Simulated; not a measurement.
# CH3 on Al(110), hollow start, 2x2 cell: work function, bands and core levels

Wanted: core-level shifts and unfolded surface bands for CH3 on Al(110), hollow start, 2x2 cell.

Program: an electronic-structure code. Level of theory: DFT, PBE, plane-wave PAW, default files, scalar-relativistic. Results are calculated unless marked as measured.

## 1. The structure

The cell holds 5 atoms: 5 Al. Its edges and angles: a = 4.040 Å, b = 2.857 Å, c = 20.713 Å, α = 90.0°, β = 90.0°, γ = 90.0°. It derives from Al. Vacuum lies along c.

## 2. The clean face

The clean face is the reference for what the added atoms change.

input.yaml reads:

```yaml
crystal:
  lattice:
    - [4.04, 0.0, 0.0]
    - [0.0, 2.856711396, 0.0]
    - [0.0, 0.0, 20.713422792]
  atoms:
    - { symbol: Al, position: [0.0, 0.0, 0.637915951] }
    - { symbol: Al, position: [0.5, 0.5, 0.568957975] }
    - { symbol: Al, position: [0.0, 0.0, 0.5] }
    - { symbol: Al, position: [0.5, 0.5, 0.431042025] }
    - { symbol: Al, position: [0.0, 0.0, 0.362084049] }
kpoints:
  mp_grid: { grid: [10, 14, 1] }
scf:
  occupations: { method: fermi_dirac, width: 0.05 }
  n_extra_bands: 12
hamiltonian:
  xc: pbe
  pseudopotentials: { kind: paw }
output:
  forces: true
  write_potential: true
  volumetric_format: []
  dos:
    projected: true
    de: 0.05
    e_range: [-30, 12]
    method: { smearing: { sigma: 0.1, scheme: gaussian } }
efield:
  axis: 3
  dipole_correction: true
relax:
  f_tol: 0.03
  max_steps: 50
  constraints: [{ sites: [2, 3, 4] }]
```

Run with:

```sh
$ dft run input.yaml --threads 4 --pin off --max-ram 12288MiB --backend cpu --events-out ev --progress --plain --runs-dir out
```

Numbers of over 12 decimals in the logs are rounded to 6 here.

Log:

```text
scf.n_extra_bands = 12 over 8 filled bands (N_el = 15.0): the run solves 20 bands
Engine: dft, aarch64-unknown-linux-gnu
Pseudopotentials: kind: paw
Pseudopotential: Al, paw, valence charge 3, recommended cutoff 420 eV (normal), Al.paw
Functional definition: PBE
  parameter kappa = 0.804
  parameter beta = 0.066725
  exchange = pbe_x(kappa = kappa, mu = beta*pi^2/3)
  correlation = pbe_c(beta = beta)
Crystal: 5 atoms, lattice volume = 239.056 Å³
Basis set: ecut = 420 eV, 4701 PW (Γ), exchange–correlation on 60×40×288 points (8 copies of the dense FFT grid, shifted against one another)
Bands: 20, of which v1, the nominal top of the filled ones, is band 8 counted from 1 (7 counted from 0)
Symmetry: 4 space group operations
k-points: 48 of 140
Non-local potential: Al, projectors of the file, l = 0: 2, l = 1: 2, l = 2: 1
PAW form: soft (Blöchl's): semilocal exchange-correlation on the pseudo side does not see the compensation charge
PAW one-centre angular grid: Al, 110 points (default); XC on 64 Gauss nodes
Initial density: superposition of atomic densities (neutral atoms: chi_scale 0, normalization atom), corrected by the library's trained network
Initial wavefunctions: pseudopotential atomic-orbital guess
Functional: x = pbe(κ = 0.804, μ = 0.219515), c = pbe(β = 0.066725)
SCF iter   1: F=—  HF=-2686.119539 eV  |F-HF|=—  |Δ(HF+E_count)|=         —  Δρ=1.16e-3  dr2=7.16e-3  ethr=1.77e-3  p=0.000 e·Å  D=2.50e-14 V/Å  ΔV_dip=-0.00 eV  dr2_dipole=3.52e-9  V_vac-E_F(+/−)=3.93/3.93 eV  ⟨swp⟩=8.6  Hψ=6964  notcnv=0  defer=47
efield: sawtooth ramp at fractional position 0.9500 (placed from the atoms, in the widest stretch of the axis that holds none; the zero of the levels goes with the place), width 0.1000; the density the first Hamiltonian is built on has a dipole p = 0.000 e·Å; the dipole correction subtracts the counter field D = 2.50e-14 V/Å, which shifts the + side's vacuum level by -0.00 eV against the − side's; the planar-averaged density in the ramp window peaks in size at 6.9e-5 e/Å³
preconditioner: auto → LDOS  [metal: Δε(μ)=0.082 eV  Ē_g=8.169 eV  σ=0.050 eV  W_gap=0.37  n_scr=20 (ndim 8)  ℏωp=9.3 eV  f_vac=0.499  D(μ)=1.21/eV (n_scr^D=6)  β→1.0]
SCF iter   2: F=—  HF=-2686.120031 eV  |F-HF|=—  |Δ(HF+E_count)|=   4.92e-4  Δρ=3.15e-4  dr2=1.13e-3  ethr=4.77e-5  p=0.000 e·Å  D=2.54e-6 V/Å  ΔV_dip=-0.00 eV  dr2_dipole=2.11e-8  V_vac-E_F(+/−)=3.91/3.91 eV  ⟨swp⟩=3.1  Hψ=2027  notcnv=0  defer=195
SCF iter   3: F=—  HF=-2686.120002 eV  |F-HF|=—  |Δ(HF+E_count)|=   2.91e-5  Δρ=1.07e-4  dr2=3.22e-4  ethr=7.50e-6  p=0.000 e·Å  D=3.57e-6 V/Å  ΔV_dip=-0.00 eV  dr2_dipole=6.88e-9  V_vac-E_F(+/−)=3.94/3.94 eV  ⟨swp⟩=1.9  Hψ=959  notcnv=0  defer=195
iter 4 did not close the SCF: its close was put off for the readings that it lacked (scf_convergence_deferred on its scf_iter line)
SCF iter   4: F=-2686.119968 eV  HF=-2686.119979 eV  |F-HF|=1.07e-5  |Δ(HF+E_count)|=   2.34e-5  Δρ=4.16e-5  dr2=1.68e-5  ethr=2.15e-6  p=0.000 e·Å  D=1.81e-7 V/Å  ΔV_dip=-0.00 eV  dr2_dipole=4.38e-10  V_vac-E_F(+/−)=3.93/3.93 eV  ⟨swp⟩=1.5  Hψ=871  notcnv=0  defer=195
iter 5 did not close the SCF: its close was put off for the readings that it lacked (scf_convergence_deferred on its scf_iter line)
SCF iter   5: F=-2686.119977 eV  HF=-2686.119977 eV  |F-HF|=2.89e-7  |Δ(HF+E_count)|=   1.55e-6  Δρ=1.11e-5  dr2=8.88e-7  ethr=1.12e-7  p=-0.000 e·Å  D=-7.37e-8 V/Å  ΔV_dip=0.00 eV  dr2_dipole=9.14e-13  V_vac-E_F(+/−)=3.93/3.93 eV  ⟨swp⟩=2.0  Hψ=983  notcnv=0  defer=195
SCF iter   6: F=-2686.119977 eV  HF=-2686.119977 eV  |F-HF|=8.60e-9  |Δ(HF+E_count)|=   1.55e-7  Δρ=1.70e-6  dr2=2.52e-8  ethr=5.92e-9  p=0.000 e·Å  D=1.23e-8 V/Å  ΔV_dip=-0.00 eV  dr2_dipole=2.39e-11  V_vac-E_F(+/−)=3.93/3.93 eV  ⟨swp⟩=13.7  Hψ=6762  notcnv=0
SCF 1 converged in 6 iterations: F = -2686.119977 eV  dr2 = 2.52e-8
  greatest PAW one-centre occupation: 0.486 electrons in one spin orbital (limit 2), on the Al atom at site 0 (counted from 0), in its partial waves of l = 0
relax step   1: F+E_penalty+E_count = -2686.11997722 eV  Δ(F+E_penalty+E_count) = +0.000e0 eV  max|allowed force component| = 2.312e-1 eV/Å  Δτ_max = 0.0000 Å  (6 SCF iters, dr2 threshold 2.25e-5 eV, accepted)
Initial density: handed on by an earlier stage of this run
Initial wavefunctions: those handed on with the density
iter 1 solved again at ethr=8.52e-5 eV; its pass at ethr=3.10e-3 eV (dr2=1.28e-2 eV) is discarded
SCF iter   1: F=—  HF=-2686.130650 eV  |F-HF|=—  |Δ(HF+E_count)|=         —  Δρ=1.25e-3  dr2=1.80e-2  ethr=8.52e-5  p=0.000 e·Å  D=4.06e-9 V/Å  ΔV_dip=-0.00 eV  dr2_dipole=3.64e-4  V_vac-E_F(+/−)=3.95/3.95 eV  ⟨swp⟩=2.2  Hψ=4997  notcnv=0  defer=211
efield: sawtooth ramp at fractional position 0.9500 (handed on by an earlier solve), width 0.1000; the density the first Hamiltonian is built on has a dipole p = 0.000 e·Å; the dipole correction subtracts the counter field D = 4.06e-9 V/Å, which shifts the + side's vacuum level by -0.00 eV against the − side's; the planar-averaged density in the ramp window peaks in size at 1.9e-6 e/Å³
eigensolver tolerance schedule calibrated: the retry pair's looser diagonalisation under-reported the residual by θ = 0.29 (0.19/decade); ethr = c·dr2/N_el runs at the constant in force after the calibration composes with the one it found (an armed cap, an earlier calibration), c = 2.9e-2
preconditioner: auto → LDOS  [metal: Δε(μ)=0.035 eV  Ē_g=8.217 eV  σ=0.050 eV  W_gap=0.17  n_scr=20 (ndim 8)  ℏωp=9.3 eV  f_vac=0.505  D(μ)=1.21/eV (n_scr^D=6)  β→1.0]
SCF iter   2: F=—  HF=-2686.129949 eV  |F-HF|=—  |Δ(HF+E_count)|=   7.00e-4  Δρ=9.30e-4  dr2=1.38e-2  ethr=3.48e-5  p=0.004 e·Å  D=3.35e-3 V/Å  ΔV_dip=-0.07 eV  dr2_dipole=3.40e-5  V_vac-E_F(+/−)=3.86/3.93 eV  ⟨swp⟩=2.1  Hψ=1500  notcnv=0  defer=211
SCF iter   3: F=—  HF=-2686.127578 eV  |F-HF|=—  |Δ(HF+E_count)|=   2.37e-3  Δρ=1.44e-4  dr2=3.76e-4  ethr=2.67e-5  p=-0.002 e·Å  D=-1.15e-3 V/Å  ΔV_dip=0.02 eV  dr2_dipole=1.05e-4  V_vac-E_F(+/−)=3.96/3.94 eV  ⟨swp⟩=2.4  Hψ=1300  notcnv=0  defer=211
SCF iter   4: F=—  HF=-2686.127764 eV  |F-HF|=—  |Δ(HF+E_count)|=   1.86e-4  Δρ=4.88e-5  dr2=3.88e-5  ethr=7.25e-7  p=-0.001 e·Å  D=-4.56e-4 V/Å  ΔV_dip=0.01 eV  dr2_dipole=1.78e-5  V_vac-E_F(+/−)=3.95/3.94 eV  ⟨swp⟩=2.4  Hψ=1279  notcnv=0  defer=211
SCF iter   5: F=-2686.127766 eV  HF=-2686.127766 eV  |F-HF|=2.83e-7  |Δ(HF+E_count)|=   1.84e-6  Δρ=9.88e-6  dr2=4.35e-7  ethr=6.45e-9  p=-0.001 e·Å  D=-7.66e-4 V/Å  ΔV_dip=0.02 eV  dr2_dipole=2.08e-10  V_vac-E_F(+/−)=3.96/3.94 eV  ⟨swp⟩=14.7  Hψ=7005  notcnv=0
SCF 2 converged in 5 iterations: F = -2686.127766 eV  dr2 = 4.35e-7
  greatest PAW one-centre occupation: 0.486 electrons in one spin orbital (limit 2), on the Al atom at site 4 (counted from 0), in its partial waves of l = 0
relax step   2: F+E_penalty+E_count = -2686.12776637 eV  Δ(F+E_penalty+E_count) = -7.789e-3 eV  max|allowed force component| = 7.217e-2 eV/Å  Δτ_max = 0.1059 Å  (5 SCF iters, dr2 threshold 3.34e-6 eV, accepted)
SCF iter   1: F=—  HF=-2686.129498 eV  |F-HF|=—  |Δ(HF+E_count)|=         —  Δρ=3.89e-4  dr2=1.83e-3  ethr=1.05e-4  p=-0.001 e·Å  D=-7.66e-4 V/Å  ΔV_dip=0.02 eV  dr2_dipole=4.94e-5  V_vac-E_F(+/−)=3.95/3.94 eV  ⟨swp⟩=2.9  Hψ=2610  notcnv=0  defer=206
efield: sawtooth ramp at fractional position 0.9500 (handed on by an earlier solve), width 0.1000; the density the first Hamiltonian is built on has a dipole p = -0.001 e·Å; the dipole correction subtracts the counter field D = -7.66e-4 V/Å, which shifts the + side's vacuum level by +0.02 eV against the − side's; the planar-averaged density in the ramp window peaks in size at 1.8e-6 e/Å³
preconditioner: auto → LDOS  [metal: Δε(μ)=0.084 eV  Ē_g=8.183 eV  σ=0.050 eV  W_gap=0.40  n_scr=20 (ndim 8)  ℏωp=9.3 eV  f_vac=0.502  D(μ)=1.20/eV (n_scr^D=6)  β→1.0]
SCF iter   2: F=—  HF=-2686.129417 eV  |F-HF|=—  |Δ(HF+E_count)|=   8.14e-5  Δρ=2.93e-4  dr2=1.80e-3  ethr=1.22e-5  p=-0.002 e·Å  D=-1.87e-3 V/Å  ΔV_dip=0.04 eV  dr2_dipole=4.84e-5  V_vac-E_F(+/−)=3.98/3.94 eV  ⟨swp⟩=2.5  Hψ=1768  notcnv=0  defer=206
SCF iter   3: F=—  HF=-2686.129141 eV  |F-HF|=—  |Δ(HF+E_count)|=   2.75e-4  Δρ=4.24e-5  dr2=3.10e-5  ethr=1.20e-5  p=-0.001 e·Å  D=-5.50e-4 V/Å  ΔV_dip=0.01 eV  dr2_dipole=7.82e-6  V_vac-E_F(+/−)=3.95/3.94 eV  ⟨swp⟩=1.9  Hψ=909  notcnv=0  defer=206
SCF iter   4: F=—  HF=-2686.129349 eV  |F-HF|=—  |Δ(HF+E_count)|=   2.08e-4  Δρ=2.29e-5  dr2=9.90e-6  ethr=2.07e-7  p=-0.001 e·Å  D=-6.30e-4 V/Å  ΔV_dip=0.01 eV  dr2_dipole=1.38e-6  V_vac-E_F(+/−)=3.95/3.94 eV  ⟨swp⟩=2.3  Hψ=1063  notcnv=0  defer=206
SCF iter   5: F=—  HF=-2686.129348 eV  |F-HF|=—  |Δ(HF+E_count)|=   1.23e-6  Δρ=6.53e-6  dr2=4.98e-7  ethr=6.60e-8  p=-0.001 e·Å  D=-6.02e-4 V/Å  ΔV_dip=0.01 eV  dr2_dipole=1.82e-8  V_vac-E_F(+/−)=3.95/3.94 eV  ⟨swp⟩=1.5  Hψ=862  notcnv=0  defer=206
SCF iter   6: F=-2686.129348 eV  HF=-2686.129348 eV  |F-HF|=1.70e-8  |Δ(HF+E_count)|=   7.66e-8  Δρ=1.76e-6  dr2=2.95e-8  ethr=6.67e-10  p=-0.001 e·Å  D=-5.95e-4 V/Å  ΔV_dip=0.01 eV  dr2_dipole=1.42e-9  V_vac-E_F(+/−)=3.95/3.94 eV  ⟨swp⟩=14.2  Hψ=6282  notcnv=0
SCF 3 converged in 6 iterations: F = -2686.129348 eV  dr2 = 2.95e-8
relax step   3: F+E_penalty+E_count = -2686.12934829 eV  Δ(F+E_penalty+E_count) = -1.582e-3 eV  max|allowed force component| = 9.191e-3 eV/Å  Δτ_max = 0.0261 Å  (6 SCF iters, accepted)
NSCF: frozen V_eff on 48 k-points
the search or the solves at the SCF's close seem to have found levels that the self-consistency loop had missed (the run counts 1). By its estimate they hold under 1e-12 electrons; where the run keeps them, the occupations were computed again with them
WARN: The output density's exchange-correlation potential varies sharply where the density is thin. Do not read a vacuum level from v_tot or v_xc, or from such a field of the output density. On a cell that repeats whose density bears no net charge and no dipole along the vacuum's axis use v_es (v_loc + v_h of the components); under efield.dipole_correction with no amplitude use v_es + v_field, which holds any externa [...]
SCF converged after 6 iterations
Free energy (F): -2686.129348 eV
Harris-Foulkes:  -2686.129348 eV  (|F-HF|=1.70e-8)
Internal energy: -2686.118474 eV  (E = F + TS)
E sigma→0 (E₀):  -2686.123911 eV
Entropy (-TS):   -0.010874 eV (-2.175 meV/atom)
Fermi energy:    0.254137 eV
Dipole field:    D = -0.000641 V/Å  (p = -0.000847 e·Å, saw-weighted, corrected)
Work function:   Φ+ = 3.9512 eV   Φ− = 3.9379 eV
Levels:          The Fermi level and band energies are counted from a zero that moves with the ramp; work functions are not
--- Per-component energies (eV) ---
  E_band       = -58.500525
  E_kinetic    = 107.408944
  E_local      = -2547.551007  (includes V_loc(G=0)·N_el)
  E_nonlocal   = 52.624563
  E_hartree    = 1243.384497
  E_xc         = -194.795620
  E_vxc        = -139.536822  (∫ρ·V_xc dr)
  E_paw        = -2336.535294  (= ΣΔE_a)
  E_vpaw       = -18.210691  (= ΣTr[D̂ρ^β])
  E_aug_tail   = -0.000011  (compensation charges beyond the density's cutoff)
  E_efield     = 0.000000  (sawtooth field / dipole correction)
  E_vefield    = -0.000167  (∫n·V_field dr)
  E_ewald      = 989.345453
  E_smearing   = -0.010874  (= −TS)
  E_closure    = -0.000000  (closes the sum)
  Σ components = -2686.129348   (vs F -2686.129348, Δ=0.00e0)
--- Forces (eV/Å), atoms counted from 1 ---
  atom   1  Al     0.00000000     0.00000000    -0.00053782
  atom   2  Al     0.00000000     0.00000000     0.00919118
  atom   3  Al     0.00000000     0.00000000    -0.15477733
  atom   4  Al     0.00000000     0.00000000    -0.07206193
  atom   5  Al     0.00000000     0.00000000     0.21816858
  max |Σ_I F_I| component: 1.73e-5 eV/Å
--- Band table (eV; the first three rows and the last of 48) ---
  k-point 0: bands = [... 4 lower, -2.2390, -0.8325, -0.6061, -0.5440, 0.9600, 1.9611, 2.2686, 3.5593, ... 8 higher]
  k-point 1: bands = [... 4 lower, -2.1544, -0.7464, -0.5216, -0.4605, 1.0451, 2.0457, 2.3444, 3.6160, ... 8 higher]
  k-point 2: bands = [... 4 lower, -1.9010, -0.5003, -0.2680, -0.2159, 1.2936, 2.2995, 2.4112, 2.5290, ... 8 higher]
  k-point 47: bands = [... 4 lower, -2.4293, -2.4273, -2.2389, -1.1171, -0.5273, 0.5844, 0.9245, 1.0878, ... 8 higher]
--- Relaxed structure (3 steps of the walk, 3 accepted, 0 SCFs on fresh bases) ---
  F+E_penalty+E_count = -2686.12934829 eV   max|allowed force component| = 9.191e-3 eV/Å
  atoms:
    - { symbol: Al, position: [0.0, 0.0, 0.634066] }
    - { symbol: Al, position: [0.5, 0.5, 0.568595] }
    - { symbol: Al, position: [0.0, 0.0, 0.5] }
    - { symbol: Al, position: [0.5, 0.5, 0.431042] }
    - { symbol: Al, position: [0.0, 0.0, 0.362084049] }
```

The job ended after 14 s (4 threads of Arm Neoverse V1, shared host; peak memory 0.57 GiB; 56 s of CPU time).

Relaxation path:

```tsv
step	energy less that of the first step (eV)	largest force component (eV/Å)
1	0.0000	0.2312
2	-0.0078	0.0722
3	-0.0094	0.0092
```

Forces are held to the 4 operations that the run works with; a distortion that breaks them can't arise in this run.

The atoms that moved most (Å):

```tsv
atom	dx	dy	dz	length
Al1	0.000	0.000	-0.080	0.080
Al2	0.000	0.000	-0.008	0.008
```

Final coordinates:

```xyz
5
Lattice="4.0400 0.0000 0.0000 0.0000 2.8567 0.0000 0.0000 0.0000 20.7134" Properties=species:S:1:pos:R:3
Al    0.0000    0.0000   13.1337
Al    2.0200    1.4284   11.7776
Al    0.0000    0.0000   10.3567
Al    2.0200    1.4284    8.9284
Al    0.0000    0.0000    7.5000
```

This step gave:

* free energy: -2686.1293 eV
* energy at zero smearing: -2686.1239 eV
* smearing term TS: 0.01087 eV
* Fermi energy: 0.2541 eV
* symmetry operations: 4
* zero of energy: Fermi level
* share of occupied states in no projected shell: 0.0158 of the occupied states in the window
* DOS at the Fermi level: 1.192 states/eV/cell
* work function, upper face: 3.951 eV
* work function, lower face: 3.938 eV

This run's widths, added to any smearing of the DOS itself: Gaussian 0.15 eV, Lorentzian 0.2 eV plus 0.03 an eV of depth. The intensity by binding energy, zero at the Fermi level; values in % of the maximum within 13 eV:

```tsv
binding energy (eV)	21.2 eV	40.8 eV	1486.7 eV	5414.7 eV	8047.8 eV
-1	3.03	3.02	2.97	2.95	2.95
0	33.9	33.9	34.6	34.9	34.9
1	89.2	89.5	87.3	86.5	86.3
2	95.3	99.3	83.6	78.6	77.8
3	93.7	93.2	90.9	89.7	89.5
4	70.3	66.8	74.9	76.8	77.1
5	76.7	71.1	84.6	87.8	88.3
6	73.1	67.7	79.3	81.8	82.2
7	49.0	45.0	52.2	53.4	53.6
8	47.1	42.5	52.0	54.0	54.3
9	35.4	31.1	40.3	42.3	42.6
10	25.3	21.5	31.5	34.0	34.4
11	6.61	5.55	8.59	9.43	9.55
12	-	1.63	2.22	2.37	2.39
```

Maxima picked by a test of local sharpness, so broad peaks and shoulders can be missing; peaks within 0.45 eV of a curve's cut are left out. Valence peaks, by row, the first 40 of 60 rows:

```tsv
photon energy (eV)	binding energy (eV)	height (% of the maximum within 13 eV)	main shell	its share (%)
21.2	9.75	26.85	Al 3s	66.12
21.2	8.3	49.2	Al 3s	59.34
21.2	7.35	52.86	Al 3s	56.1
21.2	6	73.5	Al 3s	57.55
21.2	5.4	73.74	Al 3s	58.71
21.2	4.8	84.59	Al 3s	58.66
21.2	4.2	79.79	Al 3s	56.06
21.2	3.2	100	Al 3s	50.31
21.2	2.7	96.67	Al 3p	54.76
21.2	1.8	96.95	Al 3p	58.93
21.2	0.55	96.51	Al 3p	55.68
40.8	8.3	44.07	Al 3s	51.32
40.8	7.3	48.37	Al 3p	52.01
40.8	6	68.1	Al 3s	50.17
40.8	5.45	68.91	Al 3s	50.62
40.8	4.8	78.6	Al 3s	50.57
40.8	4.2	75.22	Al 3p	52.69
40.8	3.15	98.09	Al 3p	59.52
40.8	2.7	97.41	Al 3p	63.85
40.8	1.9	100	Al 3p	68.09
40.8	0.55	98.96	Al 3p	65.05
1487	9.8	32.36	Al 3s	88.89
1487	8.3	54.81	Al 3s	85.15
1487	7.35	56.74	Al 3s	83.37
1487	6	79.78	Al 3s	84.12
1487	5.45	81.12	Al 3s	84.84
1487	4.8	93.01	Al 3s	84.79
1487	4.2	85.35	Al 3s	83.44
1487	3.2	100	Al 3s	80.1
1487	2.7	90.63	Al 3s	76.62
1487	1.8	85.93	Al 3s	73.41
1487	0.85	93.71	Al 3s	79.29
5415	10.2	34.51	Al 3s	97.3
5415	9.8	34.66	Al 3s	96.39
5415	8.3	57.06	Al 3s	95.03
5415	7.35	58.23	Al 3s	94.35
5415	6	82.3	Al 3s	94.63
5415	5.45	84.23	Al 3s	94.91
5415	4.8	96.5	Al 3s	94.89
5415	4.2	87.64	Al 3s	94.39
```

The planar mean, electrostatic potential oscillates, so the rows of the table below give means over windows of 0.5 Å about each position, cut where the curve ends. Its maxima inside the range that stand out by 2 % of the span (Å: eV): 8.92: -4.24, 10.36: -4.28, 11.80: -4.38. Its minima: 8.20: -5.26, 9.64: -5.28, 11.08: -5.35, 12.51: -5.78.

From the Fermi level. Planar mean, electrostatic potential against z; means over each step:

```tsv
z (Å)	planar mean, electrostatic potential (eV)
0.0	3.94
0.5	3.94
1.0	3.94
1.5	3.94
2.0	3.94
2.5	3.94
3.0	3.94
3.5	3.94
4.0	3.93
4.5	3.91
5.0	3.86
5.5	3.67
6.0	3.02
6.5	1.09
7.0	-2.34
7.5	-3.79
8.0	-4.88
8.5	-4.82
9.0	-4.36
9.5	-5.04
10.0	-4.74
10.5	-4.46
11.0	-5.16
11.5	-4.66
12.0	-4.77
12.5	-5.55
13.0	-4.29
13.5	-2.93
14.0	0.140
14.5	2.72
15.0	3.57
15.5	3.84
16.0	3.92
16.5	3.94
17.0	3.95
17.5	3.95
18.0	3.95
18.5	3.95
19.0	3.95
19.5	3.95
20.0	3.95
20.5	3.95
```

The spectra weight each projected shell by its atomic cross section (Dirac–Hartree–Slater) and angular factor, for unpolarised light with the analyser at 54.7° from the beam. Broadening, on top of any smearing of the DOS itself: a Gaussian of 0.15 eV and a Lorentzian of 0.2 eV plus 0.03 times the binding energy (full widths), Fermi edge at 77 K. Each atom is damped by exp[−depth/(λ cos θ)], θ = 60° from the normal, λ from the universal curve. Curves are cut 10 eV under the photon energy, above any shell that the free atom's threshold puts out of reach, or at the lower edge of the window: 11.2 eV at 21.2 eV, 12.4 eV at 40.8 eV, 12.4 eV at 1486.7 eV, 12.4 eV at 5414.7 eV and 12.4 eV at 8047.8 eV. Dipole terms alone, which is rough above 3 keV; no background, satellites or final-state effects.

How the area divides among the shells (%):

```tsv
shell	21.2 eV	40.8 eV	1486.7 eV	5414.7 eV	8047.8 eV
Al 3s	53.2	44.1	81.8	93.7	95.6
Al 3p	46.8	55.9	18.2	6.3	4.4
```

The DOS rests on a finite mesh, so a small value at the Fermi level is uncertain. At the Fermi level the DOS is 1.19 states/eV a cell, and on the broadened curves Al 3p holds 66 % of the total there.

(Part 1 of 4 ends here.)

[Logs are printed without paths, hosts, clocks, repeated set-up lines and the standing remarks that a program may print on its own settings, such as how far it seeks lower states.]

[Hosts, paths, dates, database ids (printed as entryN), source tags and the programs' standing remarks are cut or masked in the printed files.]

[Maps of the electrostatic potential energy from the program leave out the sawtooth potential of an applied field or a dipole correction, so their vacuum need not be flat; work functions include it.]
